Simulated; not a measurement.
# GaH3 (model cell, started as ReO3 type), mode at q = (-0.5, -0.5, -0.5) of 69.4i cm⁻¹, pattern of space group no. 74: energy from the parent against largest atomic shift, fitted and tested on a withheld row

System: GaH3 (model cell, started as ReO3 type), mode at q = (-0.5, -0.5, -0.5) of 69.4i cm⁻¹, pattern of space group no. 74, 2 Ga and 6 H in the cell. Cell as run: a = 4.861, b = 4.861, c = 4.861 Å, angles 90.0, 60.0, 60.0°, 8 atoms. From the study “GaH3 (model cell, started as ReO3 type): following an unstable mode”.

Method: DFT LDA, scalar-relativistic, plane waves, PAW. Settings shared by all rows: cutoff 420 eV, 10×10×10 k-mesh, Methfessel-Paxton occupations, smearing width 0.15 eV. How so shallow a well moves with the k mesh was not tested. Each path keeps the symmetry of its pattern, so a lower phase may lie along a pattern not tried. The q mesh stands for a supercell only 6.9 Å across, so branches between the solved wavevectors are rough. The starting cell was built on a prototype and not taken from a measurement, so the phase need not exist.

Computed values, one withheld:

| largest atomic shift (Å) | energy from the parent (meV/atom) |
| --- | --- |
| 0 | 0.000 |
| 0.04 | -0.012 |
| 0.08 | ? |
| 0.14 | -0.073 |
| 0.22 | 0.134 |
| 0.32 | 1.440 |
| 0.45 | 6.255 |

Q: What energy from the parent should the row at largest atomic shift = 0.08 Å hold? Fit a suitable law to the other rows.

**Law.** Measured from the parent, where it is zero, the energy is expanded in even powers of the amplitude, as for a mode whose two signs are alike. In symbols, E = c2 u² + c4 u⁴ + c6 u⁶, with energy from the parent in meV/atom.

**Fit.** Least squares on 5 rows gives c2 = -8.58624, c4 = 247.943 and c6 = -261.746.

| largest atomic shift (Å) | computed | fit | computed − fit |
| --- | --- | --- | --- |
| 0.04 | -0.012 | -0.0131 | 0.0011 |
| 0.14 | -0.073 | -0.0750 | 0.0020 |
| 0.22 | 0.134 | 0.1356 | -0.0016 |
| 0.32 | 1.440 | 1.4396 | 0.0004 |
| 0.45 | 6.255 | 6.2550 | 0.0000 |

The quadratic term is negative, so the parent is unstable along this mode; the fit's minimum lies at u = 0.133 Å, 0.0758 meV/atom down.

**Prediction.** At largest atomic shift = 0.08 Å the law predicts -0.0449 meV/atom. The computed value is -0.043 meV/atom, 0.0019 above the prediction. The row lies between fitted rows, so this is an interpolation. The miss is 1.5 times the rms residual of the fit, 0.0013.

Wall times in the study that this comes from, which may hold more runs than are used here (LDA, GaH3, cutoff 420 eV), all on 4 threads of Arm Neoverse V2, shared host:

| run | atoms | k-mesh | q-mesh | runs | wall time |
| --- | --- | --- | --- | --- | --- |
| SCF | 4 | 6×6×6 | – | 1 | 0.41 s |
| cell relaxation | 4 | 6×6×6 | – | 1 | 1.9 s |
| cell relaxation | 4 | 10×10×10 | – | 2 | 1.3 s each |
| DFPT phonons | 4 | 10×10×10 | – | 1 | 6.9 s |
| DFPT phonons | 4 | 10×10×10 | 2×2×2 | 1 | 29 s |
| SCF | 8 | 10×6×6 | – | 8 | 1.3 to 1.6 s each |
| cell relaxation | 8 | 10×6×6 | – | 1 | 16 s |
| cell relaxation | 8 | 8×8×10 | – | 1 | 7.8 s |
| DFPT phonons | 8 | 8×8×10 | – | 1 | 44 s |
| SCF | 8 | 10×10×10 | – | 21 | 1.3 to 4.3 s each |
| cell relaxation | 8 | 10×10×10 | – | 3 | 5.3 to 47 s each |
| DFPT phonons | 8 | 10×10×10 | – | 1 | 2.2 min |
| cell relaxation | 8 | 9×9×9 | – | 1 | 5.2 s |
| DFPT phonons | 8 | 9×9×9 | – | 1 | 67 s |

[Hosts, paths, dates, database ids (printed as entryN), source tags and the programs' standing remarks are cut or masked in the printed files.]
